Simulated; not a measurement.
## Scatterers in a linear Nb chain

Wanted: T(E), conductance and thermopower of the chain with each of a few defects.

Method: DFT PBE, plane waves, PAW; relaxation of a chain's period, in the first sound run; inputs show where later runs differ.

**1. Starting point**

The cell holds 1 atom: 1 Nb. Its edges and angles: a = 7.500 Å, b = 7.500 Å, c = 3.050 Å, α = 90.0°, β = 90.0°, γ = 90.0°. Vacuum lies along a and b. The structure's axis is c.

**2. Relaxing the period**

Band widths follow the bond lengths, so the chain is relaxed first. The atoms and the third cell vector are free; the box across stays fixed as vacuum. Moments are seeded so that a magnetic state can form if it lies lower. A Fermi-Dirac smearing is set since the result may be a metal. The pressure printed is a third of the stress's trace over the whole box, vacuum included; only the stress along the axis is relaxed.

Input file input.yaml:

```yaml
crystal:
  lattice:
    - [7.5, 0.0, 0.0]
    - [0.0, 7.5, 0.0]
    - [0.0, 0.0, 3.0504]
  atoms:
    - { symbol: Nb, position: [0.5, 0.5, 0.0], spin: 2.0 }
magnetization:
  spin_polarized: true
kpoints:
  mp_grid: { grid: [1, 1, 27] }
scf:
  occupations: { method: fermi_dirac, width: 0.05 }
hamiltonian:
  xc: pbe
relax:
  cell: { fix: [a, b, alpha, beta, gamma] }
  max_steps: 60
```

Run with:

```bash
> dft run input.yaml --threads 4 --pin off --max-ram 8192MiB --backend cpu --events-out ev --progress --plain --runs-dir out
```

Numbers of over 12 decimals in the logs are rounded to 6 here.

The program printed:

```text
Engine: dft, x86_64-unknown-linux-gnu
Pseudopotentials: kind: paw
Pseudopotential: Nb, paw, valence charge 13, recommended cutoff 420 eV (normal), Nb.paw
Functional definition: PBE
  parameter kappa = 0.804
  parameter beta = 0.066725
  exchange = pbe_x(kappa = kappa, mu = beta*pi^2/3)
  correlation = pbe_c(beta = beta)
Crystal: 1 atoms, lattice volume = 171.585 Å³
Basis set: ecut = 420 eV, 3363 PW (Γ), exchange–correlation on 108×108×48 points (8 copies of the dense FFT grid, shifted against one another)
Bands: 12, of which v1, the nominal top of the filled ones, is band 7 counted from 1 (6 counted from 0)
Symmetry: 16 space group operations
Space group: P4/mmm (ITA 123), of the structure as read, at distance tolerance 5.6e-5 Å
Magnetic group: BNS 123.339 (UNI 999), of the structure as read, at distance tolerance 5.6e-5 Å
k-points: 14 of 27
Non-local potential: Nb, projectors of the file, l = 0: 3, l = 1: 2, l = 2: 2, l = 3: 1
PAW form: soft (Blöchl's): semilocal exchange-correlation on the pseudo side does not see the compensation charge
PAW one-centre angular grid: Nb, 590 points (default); XC on 64 Gauss nodes
Initial density: superposition of atomic densities (neutral atoms: chi_scale 0, normalization atom)
Starting moments: Σ|m| = 2 μB on 1 of 1 site
Initial wavefunctions: pseudopotential atomic-orbital guess
Functional: x = pbe(κ = 0.804, μ = 0.219515), c = pbe(β = 0.066725)
SCF iter   1: F=—  HF=-4546.675791 eV  |F-HF|=—  |Δ(HF+E_count)|=         —  Δρ=1.12e-2 (↑7.26e-3 ↓1.12e-2)  dr2=7.54e-1  dr2_m=2.93e-2  M=2.364 μB ∫|m|=2.364 μB  β_m=0.30  ethr=3.10e-3  ⟨swp⟩=5.1  Hψ=1765  notcnv=0
Mixer restart at iter 1: flushing history
preconditioner: auto → LDOS  [metal: Δε(μ)=0.019 eV  Ē_g=2.938 eV  σ=0.050 eV  W_gap=0.09  n_scr=12 (ndim 8)  ℏωp=6.3 eV  f_vac=0.568  D(μ)=4.94/eV (n_scr^D=30)]
spin=Collinear: LDOS preconditioning applied to the charge; magnetization (m = ρ↑ − ρ↓) channel mixes plain (no charge-response kernel on spin).
SCF iter   2: F=—  HF=-4546.633351 eV  |F-HF|=—  |Δ(HF+E_count)|=   4.24e-2  Δρ=8.62e-3 (↑5.04e-3 ↓8.62e-3)  dr2=3.69e-1  dr2_m=2.46e-2  M=2.461 μB ∫|m|=2.461 μB  β_m=0.63  ethr=3.10e-3  ⟨swp⟩=2.0  Hψ=680  notcnv=0  defer=5
SCF iter   3: F=—  HF=-4546.701617 eV  |F-HF|=—  |Δ(HF+E_count)|=   6.83e-2  Δρ=4.06e-3 (↑4.06e-3 ↓2.79e-3)  dr2=2.34e-2  dr2_m=1.20e-2  M=2.795 μB ∫|m|=2.795 μB  β_m=0.82  ethr=2.83e-3  ⟨swp⟩=2.4  Hψ=582  notcnv=0  defer=5
SCF iter   4: F=—  HF=-4546.976725 eV  |F-HF|=—  |Δ(HF+E_count)|=         —  Δρ=1.12e-2 (↑1.10e-2 ↓1.12e-2)  dr2=8.01e-2  dr2_m=1.70e-1  M=3.912 μB ∫|m|=3.912 μB  β_m=1.00  ethr=1.80e-4  ⟨swp⟩=2.7  Hψ=726  notcnv=0  defer=5
Mixer restart at iter 4: flushing history
SCF iter   5: F=—  HF=-4546.927661 eV  |F-HF|=—  |Δ(HF+E_count)|=   4.91e-2  Δρ=1.54e-3 (↑1.51e-3 ↓1.54e-3)  dr2=1.43e-2  dr2_m=1.37e-3  M=4.024 μB ∫|m|=4.024 μB  β_m=0.82  ethr=3.85e-4  ⟨swp⟩=2.3  Hψ=689  notcnv=0  defer=7
SCF iter   6: F=—  HF=-4546.943526 eV  |F-HF|=—  |Δ(HF+E_count)|=   1.59e-2  Δρ=7.79e-4 (↑7.79e-4 ↓4.75e-4)  dr2=1.03e-3  dr2_m=3.47e-4  M=4.036 μB ∫|m|=4.036 μB  β_m=0.82  ethr=1.10e-4  ⟨swp⟩=2.5  Hψ=737  notcnv=0  defer=10
SCF iter   7: F=—  HF=-4546.944948 eV  |F-HF|=—  |Δ(HF+E_count)|=   1.42e-3  Δρ=2.06e-4 (↑1.75e-4 ↓2.06e-4)  dr2=8.79e-5  dr2_m=4.12e-5  M=4.038 μB ∫|m|=4.038 μB  β_m=0.89  ethr=7.96e-6  ⟨swp⟩=2.1  Hψ=606  notcnv=0  defer=10
SCF iter   8: F=—  HF=-4546.945236 eV  |F-HF|=—  |Δ(HF+E_count)|=   2.88e-4  Δρ=5.61e-5 (↑5.57e-5 ↓5.61e-5)  dr2=7.59e-6  dr2_m=3.42e-6  M=4.038 μB ∫|m|=4.038 μB  β_m=0.95  ethr=6.76e-7  ⟨swp⟩=2.5  Hψ=589  notcnv=0  defer=10
SCF iter   9: F=—  HF=-4546.945262 eV  |F-HF|=—  |Δ(HF+E_count)|=   2.61e-5  Δρ=1.44e-5 (↑1.44e-5 ↓7.82e-6)  dr2=4.62e-7  dr2_m=1.07e-7  M=4.038 μB ∫|m|=4.038 μB  β_m=0.93  ethr=5.84e-8  ⟨swp⟩=2.5  Hψ=545  notcnv=0  defer=10
SCF iter  10: F=—  HF=-4546.945263 eV  |F-HF|=—  |Δ(HF+E_count)|=   7.31e-7  Δρ=5.86e-6 (↑5.86e-6 ↓1.82e-6)  dr2=4.09e-8  dr2_m=1.60e-8  M=4.039 μB ∫|m|=4.039 μB  β_m=0.96  ethr=3.56e-9  ⟨swp⟩=2.3  Hψ=480  notcnv=0  defer=10
SCF iter  11: F=-4546.945263 eV  HF=-4546.945263 eV  |F-HF|=2.83e-9  |Δ(HF+E_count)|=   1.09e-7  Δρ=3.38e-6 (↑3.38e-6 ↓4.39e-7)  dr2=7.50e-9  dr2_m=4.78e-9  M=4.039 μB ∫|m|=4.039 μB  ethr=3.15e-10  ⟨swp⟩=2.2  Hψ=1096  notcnv=0
SCF 1 converged in 11 iterations: F = -4546.945263 eV  dr2 = 7.50e-9
  greatest PAW one-centre occupation: 0.998 electrons in one spin orbital (limit 2), on the Nb atom at site 0 (counted from 0), in its partial waves of l = 0
relax step   1: F+E_penalty+E_count = -4546.94526263 eV  Δ(F+E_penalty+E_count) = +0.000e0 eV  max|allowed force component| = 0.000e0 eV/Å  Δτ_max = 0.0000 Å  P = -0.938 GPa  Ω = 171.585 Å³  fix = [a, b, alpha, beta, gamma]  reactions: a -0.234, b -0.234 GPa  (11 SCF iters, dr2 threshold 1.00e-7 eV, accepted)
Crystal: 1 atoms, lattice volume = 164.859 Å³
Basis set: ecut = 420 eV, 3249 PW (Γ), exchange–correlation on 108×108×48 points (8 copies of the dense FFT grid, shifted against one another)
Initial density: handed on by an earlier stage of this run
Starting moments: Σ|m| = 2 μB on 1 of 1 site; this step starts from the density that it was given
Initial wavefunctions: those handed on with the density
iter 1 solved again at ethr=3.11e-5 eV; its pass at ethr=3.10e-3 eV (dr2=4.04e-3 eV) is discarded
SCF iter   1: F=—  HF=-4547.021962 eV  |F-HF|=—  |Δ(HF+E_count)|=         —  Δρ=1.74e-3 (↑1.74e-3 ↓1.34e-3)  dr2=4.87e-3  dr2_m=2.84e-3  M=3.939 μB ∫|m|=3.939 μB  β_m=0.65  ethr=3.11e-5  ⟨swp⟩=2.1  Hψ=2492  notcnv=0
preconditioner: auto → LDOS  [metal: Δε(μ)=0.033 eV  Ē_g=3.560 eV  σ=0.050 eV  W_gap=0.16  n_scr=8 (ndim 8)  ℏωp=6.5 eV  f_vac=0.591  D(μ)=4.00/eV (n_scr^D=20)]
spin=Collinear: LDOS preconditioning applied to the charge; magnetization (m = ρ↑ − ρ↓) channel mixes plain (no charge-response kernel on spin).
SCF iter   2: F=—  HF=-4547.024025 eV  |F-HF|=—  |Δ(HF+E_count)|=   2.06e-3  Δρ=6.76e-4 (↑6.76e-4 ↓4.29e-4)  dr2=9.09e-4  dr2_m=2.67e-4  M=3.988 μB ∫|m|=3.988 μB  β_m=0.53  ethr=3.11e-5  ⟨swp⟩=2.5  Hψ=570  notcnv=0
SCF iter   3: F=—  HF=-4547.024604 eV  |F-HF|=—  |Δ(HF+E_count)|=   5.78e-4  Δρ=3.58e-4 (↑3.36e-4 ↓3.58e-4)  dr2=1.97e-4  dr2_m=1.16e-4  M=4.006 μB ∫|m|=4.006 μB  β_m=0.77  ethr=7.00e-6  ⟨swp⟩=2.0  Hψ=447  notcnv=0
SCF iter   4: F=—  HF=-4547.024957 eV  |F-HF|=—  |Δ(HF+E_count)|=   3.53e-4  Δρ=8.72e-5 (↑8.72e-5 ↓7.42e-5)  dr2=1.13e-5  dr2_m=6.44e-6  M=4.016 μB ∫|m|=4.016 μB  β_m=0.85  ethr=1.52e-6  ⟨swp⟩=2.0  Hψ=577  notcnv=0
[...]
relax step   4: F+E_penalty+E_count = -4547.56432519 eV  Δ(F+E_penalty+E_count) = -3.090e-1 eV  max|allowed force component| = 0.000e0 eV/Å  Δτ_max = 0.0000 Å  P = -2.059 GPa  Ω = 148.129 Å³  energy of the carried Pulay correction = +5.417e-4 eV  fix = [a, b, alpha, beta, gamma]  reactions: a -0.327, b -0.327 GPa  (9 SCF iters, dr2 threshold 1.00e-7 eV, accepted)
[...]
relax step   5: F+E_penalty+E_count = -4547.80543210 eV  Δ(F+E_penalty+E_count) = -2.411e-1 eV  max|allowed force component| = 0.000e0 eV/Å  Δτ_max = 0.0000 Å  P = -1.479 GPa  Ω = 139.765 Å³  energy of the carried Pulay correction = +7.494e-4 eV  fix = [a, b, alpha, beta, gamma]  reactions: a -0.345, b -0.345 GPa  (9 SCF iters, dr2 threshold 1.00e-7 eV, accepted)
[...]
relax step   6: F+E_penalty+E_count = -4547.93959635 eV  Δ(F+E_penalty+E_count) = -1.342e-1 eV  max|allowed force component| = 0.000e0 eV/Å  Δτ_max = 0.0000 Å  P = -0.478 GPa  Ω = 131.400 Å³  energy of the carried Pulay correction = +9.658e-4 eV  fix = [a, b, alpha, beta, gamma]  reactions: a -0.375, b -0.375 GPa  (17 SCF iters, dr2 threshold 1.00e-7 eV, accepted)
[...]
relax step   7: F+E_penalty+E_count = -4547.94332249 eV  Δ(F+E_penalty+E_count) = -3.726e-3 eV  max|allowed force component| = 0.000e0 eV/Å  Δτ_max = 0.0000 Å  P = -0.323 GPa  Ω = 130.039 Å³  energy of the carried Pulay correction = +1.002e-3 eV  fix = [a, b, alpha, beta, gamma]  reactions: a -0.375, b -0.375 GPa  (11 SCF iters, dr2 threshold 1.00e-7 eV, accepted)
[...]
relax step   8: F+E_penalty+E_count = -4547.94390056 eV  Δ(F+E_penalty+E_count) = -5.781e-4 eV  max|allowed force component| = 0.000e0 eV/Å  Δτ_max = 0.0000 Å  P = -0.265 GPa  Ω = 129.363 Å³  energy of the carried Pulay correction = +1.020e-3 eV  fix = [a, b, alpha, beta, gamma]  reactions: a -0.374, b -0.374 GPa  (10 SCF iters, dr2 threshold 1.00e-7 eV, accepted)
Basis set: ecut = 420 eV, 2527 PW (Γ), exchange–correlation on 108×108×32 points (8 copies of the dense FFT grid, shifted against one another)
Initial wavefunctions: pseudopotential atomic-orbital guess (no wavefunctions were taken with the density)
iter 1 solved again at ethr=1.97e-7 eV; its pass at ethr=3.10e-3 eV (dr2=2.56e-5 eV) is discarded
SCF iter   1: F=—  HF=-4547.943519 eV  |F-HF|=—  |Δ(HF+E_count)|=         —  Δρ=4.66e-5 (↑4.66e-5 ↓4.66e-5)  dr2=1.41e-6  dr2_m=1.15e-11  M=0.000 μB ∫|m|=0.000 μB  β_m=0.65  ethr=1.97e-7  ⟨swp⟩=3.9  Hψ=3116  notcnv=0
preconditioner: auto → LDOS  [metal: Δε(μ)=0.057 eV  Ē_g=4.697 eV  σ=0.050 eV  W_gap=0.28  n_scr=8 (ndim 8)  ℏωp=7.3 eV  f_vac=0.590  D(μ)=2.28/eV (n_scr^D=12)]
spin=Collinear: LDOS preconditioning applied to the charge; magnetization (m = ρ↑ − ρ↓) channel mixes plain (no charge-response kernel on spin).
SCF iter   2: F=—  HF=-4547.943521 eV  |F-HF|=—  |Δ(HF+E_count)|=   1.84e-6  Δρ=1.72e-5 (↑1.71e-5 ↓1.72e-5)  dr2=2.40e-7  dr2_m=4.76e-12  M=0.000 μB ∫|m|=0.000 μB  β_m=0.62  ethr=1.08e-8  ⟨swp⟩=2.1  Hψ=501  notcnv=0
SCF iter   3: F=—  HF=-4547.943521 eV  |F-HF|=—  |Δ(HF+E_count)|=   3.68e-7  Δρ=2.72e-6 (↑2.71e-6 ↓2.72e-6)  dr2=1.36e-8  dr2_m=1.85e-12  M=0.000 μB ∫|m|=0.000 μB  β_m=0.71  ethr=1.85e-9  ⟨swp⟩=2.6  Hψ=500  notcnv=0
SCF iter   4: F=—  HF=-4547.943521 eV  |F-HF|=—  |Δ(HF+E_count)|=   5.08e-8  Δρ=9.94e-7 (↑9.94e-7 ↓9.92e-7)  dr2=3.01e-9  dr2_m=8.03e-13  M=0.000 μB ∫|m|=0.000 μB  β_m=0.80  ethr=1.04e-10  ⟨swp⟩=3.0  Hψ=526  notcnv=0
SCF iter   5: F=—  HF=-4547.943521 eV  |F-HF|=—  |Δ(HF+E_count)|=   2.26e-9  Δρ=3.89e-7 (↑3.89e-7 ↓3.89e-7)  dr2=5.58e-10  dr2_m=3.20e-13  M=0.000 μB ∫|m|=0.000 μB  β_m=0.86  ethr=2.32e-11  ⟨swp⟩=1.5  Hψ=370  notcnv=0
SCF iter   6: F=—  HF=-4547.943521 eV  |F-HF|=—  |Δ(HF+E_count)|=   4.72e-8  Δρ=9.79e-8 (↑9.79e-8 ↓9.56e-8)  dr2=1.31e-11  dr2_m=8.18e-14  M=0.000 μB ∫|m|=0.000 μB  β_m=0.77  ethr=4.29e-12  ⟨swp⟩=2.2  Hψ=456  notcnv=0
SCF iter   7: F=—  HF=-4547.943521 eV  |F-HF|=—  |Δ(HF+E_count)|=  2.91e-11  Δρ=2.66e-8 (↑2.66e-8 ↓2.13e-8)  dr2=1.67e-12  dr2_m=3.44e-14  M=0.000 μB ∫|m|=0.000 μB  β_m=0.87  ethr=1.00e-12  ⟨swp⟩=1.0  Hψ=336  notcnv=0
SCF iter   8: F=-4547.943521 eV  HF=-4547.943521 eV  |F-HF|=0.00e0  |Δ(HF+E_count)|=  1.82e-12  Δρ=8.44e-9 (↑8.44e-9 ↓7.81e-9)  dr2=3.70e-13  dr2_m=6.66e-15  M=0.000 μB ∫|m|=0.000 μB  ethr=1.00e-12  ⟨swp⟩=4.1  Hψ=1220  notcnv=0
the starting moments were not kept: the SCF closed with an absolute magnetisation of 5.5e-7 μB, where they sum to 2 μB in size (1 site). That is at most 0.1 of that sum. Measured as dr2_m measures the in/out step, that magnetisation stands 6.9e-14 eV from none, at or under the dr2_threshold of 1.0e-11 eV: it is no larger than a step whose dr2_m would equal this threshold.
SCF 9 converged in 8 iterations: F = -4547.943521 eV  dr2 = 3.70e-13
relax step   9: F+E_penalty+E_count = -4547.94352107 eV  Δ(F+E_penalty+E_count) = +3.795e-4 eV  max|allowed force component| = 0.000e0 eV/Å  Δτ_max = 0.0000 Å  P = -0.266 GPa  Ω = 129.363 Å³  fix = [a, b, alpha, beta, gamma]  reactions: a -0.374, b -0.374 GPa  stress off target by 5.00e-2 GPa on what of the cell is left free  SCF on the basis re-selected at this cell (its energy is not comparable with the rows above)  (8 SCF iters)
basis re-selected at this cell: Δ(F+E_penalty+E_count) = +3.795e-4 eV, ΔP = -0.002 GPa vs the last step (what re-selecting the basis moved, of the pressure what is left beyond the Pulay correction that the steps carried, after the strain that the cell walked since its last selection, with what the two solves' SCF thresholds leave and, on support functions, any second-order correction that the steps lacked; it is no measure of the basis error at this ecutwfc). The dense FFT grid was sized anew with the basis: this SCF ran on 54×54×16 points, the steps before it on 54×54×24, so part of this shift can come from that change (see relax.cell in the input reference). [rest of the remark cut]
SCF converged after 8 iterations
Magnetization: 0.0000 μB (6.5000 up, 6.5000 down)
Absolute magnetization: 0.0000 μB (∫|ρ↑−ρ↓|, with the PAW one-centre terms)
Spin contamination: 0.0000 ħ² per cell (⟨S²⟩ above its minimum at these occupations)
Per-site moments (μB) at R_I (Å): [(2.7336380030663114e-7, 0.948665)]
Free energy (F): -4547.943521 eV
Harris-Foulkes:  -4547.943521 eV  (|F-HF|=0.00e0)
Internal energy: -4547.924824 eV  (E = F + TS)
E sigma→0 (E₀):  -4547.934173 eV
Entropy (-TS):   -0.018697 eV (-18.697 meV/atom)
Fermi energy:    -0.983153 eV
--- Per-component energies (eV) ---
  E_band       = -314.200379
  E_kinetic    = 394.449152
  E_local      = -2608.122833  (includes V_loc(G=0)·N_el)
  E_nonlocal   = 125.464966
  E_hartree    = 1045.815519
  E_xc         = -171.848705
  E_vxc        = -207.961517  (∫ρ·V_xc dr)
  E_paw        = -3075.089678  (= ΣΔE_a)
  E_vpaw       = -109.661164  (= ΣTr[D̂ρ^β])
  E_aug_tail   = 0.000007  (compensation charges beyond the density's cutoff)
  E_ewald      = -258.593252
  E_smearing   = -0.018697  (= −TS)
  E_closure    = -0.000000  (closes the sum)
  Σ components = -4547.943521   (vs F -4547.943521, Δ=0.00e0)
--- Forces (eV/Å), atoms counted from 1 ---
  atom   1  Nb     0.00000000     0.00000000     0.00000000
  max |Σ_I F_I| component: 1.01e-28 eV/Å
--- Stress (GPa, compression-positive) ---
       -0.374472       0.000000       0.000000
        0.000000      -0.374472       0.000000
        0.000000       0.000000      -0.049959
  P = ⅓ Tr σ = -0.2663 GPa (-2.663 kbar)
--- Relaxed structure (8 steps of the walk, 8 accepted, 1 SCFs on fresh bases) ---
  F+E_penalty+E_count = -4547.94352107 eV   max|allowed force component| = 0.000e0 eV/Å   (the final SCF, on the basis selected at the relaxed cell)
  cell:  # Å, volume = 129.3634 Å³
    - [7.5, 0.0, 0.0]
    - [0.0, 7.5, 0.0]
    - [0.0, 0.0, 2.299794]
  atoms:
    - { symbol: Nb, position: [0.5, 0.5, 0.0] }
```

It took 9.2 s on 4 threads of Intel Xeon Platinum 8375C at 2.90GHz (Ice Lake), shared host; peak memory 0.51 GiB.

The steps of the relaxation:

```tsv
step	energy less that of the first step (eV)	largest force component (eV/Å)	pressure (GPa)	volume (Å³)
1	0.0000	0.0000	-0.94	171.58
2	-0.0797	0.0000	-0.63	164.86
3	-0.3101	0.0000	-2.12	156.49
4	-0.6191	0.0000	-2.06	148.13
5	-0.8602	0.0000	-1.48	139.76
6	-0.9943	0.0000	-0.48	131.40
7	-0.9981	0.0000	-0.32	130.04
8	-0.9986	0.0000	-0.26	129.36
9*	-0.9983	0.0000	-0.27	129.36
```

Relaxation steps marked * repeat the geometry before them on a plane-wave basis chosen anew for their cell, so energy and pressure can jump there.

```tsv
cell as run	before	after	change
c (Å)	3.050	2.300	-24.6 %
```

Final coordinates:

```cif
data_structure
_symmetry_space_group_name_H-M 'P 1'
_symmetry_Int_Tables_number 1
_cell_length_a 7.5000
_cell_length_b 7.5000
_cell_length_c 2.2998
_cell_angle_alpha 90.000
_cell_angle_beta 90.000
_cell_angle_gamma 90.000
_cell_volume 129.36
loop_
_atom_site_label
_atom_site_type_symbol
_atom_site_fract_x
_atom_site_fract_y
_atom_site_fract_z
_atom_site_occupancy
Nb1 Nb 0.50000 0.50000 0.00000 1
```

This step gave:

- energy at zero smearing: -4547.9342 eV
- cell length along the wire: 2.300 Å

The cell's length comes to 2.300 Å with no moment. That is -25 % against the start, more than a small adjustment.

The cell shrank by 24.6 % in its periodic edges.

(Continued in part 2 of 4.)

[Logs are printed without paths, hosts, clocks, repeated set-up lines and the standing remarks that a program may print on its own settings, such as how far it seeks lower states.]

[Hosts, paths, dates, database ids (printed as entryN), source tags and the programs' standing remarks are cut or masked in the printed files.]
